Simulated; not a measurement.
# Bi2Te3 quintuple layer monolayer in a perpendicular field, part 2 of 2

What dipole does a perpendicular field induce in the Bi2Te3 quintuple layer monolayer, and does the gap follow? A positive field points along +c.

Plane-wave DFT, PBE-D3(BJ), built-in PAW (the session's first sound run).

So far, gap along the path (eV): step 3 (single point, field 0, PBE D3(BJ)) 1.05; step 6 (field 0.2 V/Å, PBE D3(BJ)) 1.05; step 7 (field -0.2 V/Å, PBE D3(BJ)) 1.05; step 8 (field 0.35 V/Å, PBE D3(BJ)) 1.05; step 10 (PBE spin-orbit, other threshold) 0.245.

**11. With spin-orbit coupling, field 0.1 V/Å**

The same in a field along the normal.

File input.yaml:

```yaml
crystal:
  lattice:
    - [4.3536204434, 0.0, 0.0]
    - [-2.1768102217, 3.7703459024, 0.0]
    - [0.0, 0.0, 25.5685411696]
  atoms:
    - { symbol: Te, position: [0.3333333333, 0.6666666667, 0.3519950528] }
    - { symbol: Bi, position: [0.6666666667, 0.3333333333, 0.4199570295] }
    - { symbol: Te, position: [0.0, 0.0, 0.5] }
    - { symbol: Bi, position: [0.3333333333, 0.6666666667, 0.5800429705] }
    - { symbol: Te, position: [0.6666666667, 0.3333333333, 0.6480049472] }
kpoints:
  mp_grid: { grid: [12, 12, 1] }
  band_path: { path: [[0, 0, 0], [0.12, 0, 0]], npoints: 24 }
hamiltonian:
  xc: pbe
  pseudopotentials: { kind: paw_fr }
magnetization:
  noncollinear: true
  spin_orbit: true
scf:
  occupations: { method: fermi_dirac, width: 0.02585 }
  convergence: { dr2_threshold: 1.0e-09 }
efield:
  axis: 3
  dipole_correction: true
  ramp_position: 0.97
  ramp_width: 0.06
  amplitude: 0.1
output:
  write_potential: true
  write_density: true
  volumetric_format: npy
```

Command:

```console
$ dft run input.yaml --threads 4 --pin off --max-ram 6144MiB --backend cpu --events-out ev --progress --plain --runs-dir out
```

The job ended after 72 s (4 threads of Intel Xeon 6975P-C (Granite Rapids), shared host; peak memory 3.6 GiB; 4.7 min of CPU time).

Numbers from this step:

```
energy at zero smearing           : -45825.6366 eV
dipole along the normal           : 0.09084 e·Å
gap along the path                : 0.2467 eV
gap, the smaller of path and mesh : 0.2467 eV
```

The dipole is 0.0908 e·Å, and the gap 0.247 eV.

**12. The same run with other settings: efield.amplitude = 0.02**

This step: plane-wave DFT, PBE-D3(BJ), built-in PAW.

A run with a changed input: it repeats the earlier run at 0.1 V/Å with efield.amplitude from 0.1 to 0.02.

input.yaml, the sections that differ from step 11:

```yaml
kpoints:
  mp_grid: { grid: [12, 12, 1] }
  band_path:
    path: [[0, 0, 0], [0.5, 0, 0], [0.33333333, 0.33333333, 0], [0, 0, 0]]
    npoints: 16
hamiltonian:
  xc: pbe
  dispersion: d3bj
scf:
  occupations: { method: fermi_dirac, width: 0.02585 }
  convergence: { dr2_threshold: 1.0e-10 }
efield:
  axis: 3
  dipole_correction: true
  ramp_position: 0.97
  ramp_width: 0.06
  amplitude: 0.02
# crystal, output: as in step 11
# magnetization: removed
```

Wall time 12 s (4 threads); peak memory 1.1 GiB.

Numbers from this step:

| Item | Value |
| --- | --- |
| gap on the k-mesh | 1.069 eV |
| dipole along the normal | 0.01807 e·Å |
| gap along the path | 1.055 eV |
| smallest direct gap along the path | 1.296 eV |
| gap, the smaller of path and mesh | 1.055 eV |

The electronic bands at the labelled points (eV, zero at the Fermi level of the run, which the smearing sets inside the gap):

| point | band 36 | band 37 | band 38 | band 39 | band 40 | band 41 | band 42 | band 43 |
| --- | --- | --- | --- | --- | --- | --- | --- | --- |
| Γ | -1.38 | -1.00 | -0.85 | -0.85 | 0.49 | 1.05 | 1.05 | 1.88 |
| halfway | -1.85 | -1.48 | -0.88 | -0.68 | 0.96 | 1.59 | 1.85 | 2.53 |
| M | -2.35 | -1.65 | -1.21 | -1.09 | 0.98 | 1.66 | 1.70 | 2.79 |
| halfway | -2.65 | -1.54 | -1.20 | -0.93 | 1.42 | 1.60 | 1.90 | 3.07 |
| K | -2.86 | -1.73 | -1.01 | -1.01 | 1.35 | 2.02 | 2.02 | 3.31 |
| halfway | -2.00 | -1.24 | -0.89 | -0.73 | 1.24 | 1.69 | 1.70 | 2.50 |
| Γ | -1.38 | -1.00 | -0.85 | -0.85 | 0.49 | 1.05 | 1.05 | 1.88 |

| quantity | this run | earlier run | difference |
| --- | --- | --- | --- |
| dipole along the normal (e·Å) | 0.01807 | 0.09036 | -0.072 |
| gap along the path (eV) | 1.055 | 1.054 | 3.6e-4 |
| smallest direct gap along the path (eV) | 1.296 | 1.296 | 2.8e-4 |
| gap on the k-mesh (eV) | 1.069 | 1.069 | 1.3e-4 |

The applied field differs, and the slope found earlier predicts a dipole of 0.0181 e·Å; this run gives 0.0181 e·Å, in line with it.

**13. The same run with other settings: crystal.symmetry = {"detect": false}**

Another changed input: it repeats the earlier run at 0.1 V/Å with crystal.symmetry to detect: false.

Edit input.yaml of step 12 so:

```diff
@@ -11,2 +11,3 @@
     - { symbol: Te, position: [0.6666666667, 0.3333333333, 0.6480049472] }
+  symmetry: { detect: false }
 kpoints:
@@ -27,3 +28,3 @@
   ramp_width: 0.06
-  amplitude: 0.02
+  amplitude: 0.1
 output:
```

The job ended after 33 s (4 threads; peak memory 1.8 GiB).

Numbers from this step:

```
dipole along the normal           : 0.09035 e·Å
gap along the path                : 1.054 eV
gap, the smaller of path and mesh : 1.054 eV
```

The electronic bands at the labelled points (eV, zero at the Fermi level of the run, which the smearing sets inside the gap):

| point | band 36 | band 37 | band 38 | band 39 | band 40 | band 41 | band 42 | band 43 |
| --- | --- | --- | --- | --- | --- | --- | --- | --- |
| Γ | -1.38 | -1.00 | -0.85 | -0.85 | 0.49 | 1.05 | 1.05 | 1.88 |
| halfway | -1.85 | -1.48 | -0.88 | -0.68 | 0.96 | 1.59 | 1.85 | 2.53 |
| M | -2.35 | -1.65 | -1.21 | -1.09 | 0.98 | 1.66 | 1.70 | 2.79 |
| halfway | -2.65 | -1.54 | -1.20 | -0.93 | 1.42 | 1.60 | 1.90 | 3.07 |
| K | -2.85 | -1.73 | -1.01 | -1.01 | 1.35 | 2.02 | 2.02 | 3.31 |
| halfway | -2.00 | -1.24 | -0.89 | -0.73 | 1.24 | 1.69 | 1.70 | 2.50 |
| Γ | -1.38 | -1.00 | -0.85 | -0.85 | 0.49 | 1.05 | 1.05 | 1.88 |

| quantity | this run | earlier run | difference |
| --- | --- | --- | --- |
| dipole along the normal (e·Å) | 0.09035 | 0.09036 | -1.7e-6 |
| gap along the path (eV) | 1.054 | 1.054 | 0 |
| smallest direct gap along the path (eV) | 1.296 | 1.296 | 1.0e-6 |
| gap on the k-mesh (eV) | 1.069 | 1.069 | -2.3e-7 |

Nothing in the table moves by 0.01 in its unit (for the dipole 0.5 % and 5e-5 e·Å).

**14. Results**

- gap without field: 1.05 eV
- ionisation energy, upper face: 5.38 eV
- electron affinity, upper face: 4.32 eV
- equivalent conductor thickness, atoms held: 9.96 Å

What this shows: The induced dipole equals that of a perfect conductor 9.96 Å thick, while the outer atoms lie 7.57 Å apart; an out-of-plane ε follows only once a thickness t is chosen, by 1 − 1/ε = 9.96 Å / t. The gap stays within 0.01 eV of 1.05 eV over the fields run, up to 0.35 V/Å in size. Semilocal functionals give gaps that are too small, and excitons are not included. The field series itself is without spin-orbit coupling.

[Logs are printed without paths, hosts, clocks, repeated set-up lines and the standing remarks that a program may print on its own settings, such as how far it seeks lower states.]

[Hosts, paths, dates, database ids (printed as entryN), source tags and the programs' standing remarks are cut or masked in the printed files.]

[Maps of the electrostatic potential energy from the program leave out the sawtooth potential of an applied field or a dipole correction, so their vacuum need not be flat; planar profiles and work functions include it.]
